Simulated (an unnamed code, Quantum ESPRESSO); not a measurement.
# 1T-HfS2, 1 layer, rectangular cell: the energy at a withheld member of a series

**Set-up.** Quantum ESPRESSO 7.5, PBE, GBRV ultrasoft. Cell and atoms are first relaxed; each strained cell is then held, the other axis too, and the atoms relax in it. A periodic run with 15 Å of vacuum in the starting cell gives the vacuum levels, and bands follow along a path. The series steps strain along the first axis. Energies count from the lowest.

```tsv
strain along the first axis	energy (eV)
-4 %	0.0963
-3 %	0.0522
-2 %	0.0220
-1 %	0.0051
1 %	0.0069
2 %	0.0246
3 %	0.0524
4 %	0.0903
```

To predict: What is the energy at 0 %?

**Fit.** The rows at -1 % and 1 % give a slope of (0.0069 − (0.0051))/(1 − (−1)) = 0.0009, so a straight line gives 0.0060 eV. A parabola through these and the row at -2 % gives 0.0001 eV.

What the calculation gave: 0.0000 eV. The line misses by +0.0060 and the parabola by +0.0001 eV. The parabola does better.

Caveats: Semilocal gaps are too small; the 1×1 cell can't ripple over many cells under compression as a free sheet would. No spin-orbit coupling.

Wall times in the study that this comes from, which may hold more runs than are used here (PBE, HfS2, 6 atoms), all on 4 MPI ranks of Arm Neoverse V1, shared host:

| program | run | k-mesh | cutoff | runs | wall time |
| --- | --- | --- | --- | --- | --- |
| Quantum ESPRESSO's pw.x | relaxation of atoms | 8×4×1 | 50 Ry | 9 | 77 s to 11 min each |
| Quantum ESPRESSO's pw.x | SCF | 8×4×1 | 40 Ry | 9 | 52 to 69 s each |
| Quantum ESPRESSO's pp.x | post-processing | – | – | 9 | 1.4 to 1.5 s each |
| Quantum ESPRESSO's pw.x | bands at fixed density | – | 40 Ry | 9 | 87 to 96 s each |

Each time is that of one step. Some steps read the files of earlier runs, which need not all be listed here.

[Logs are printed without paths, hosts, clocks, repeated set-up lines and the standing remarks that a program may print on its own settings, such as how far it seeks lower states.]
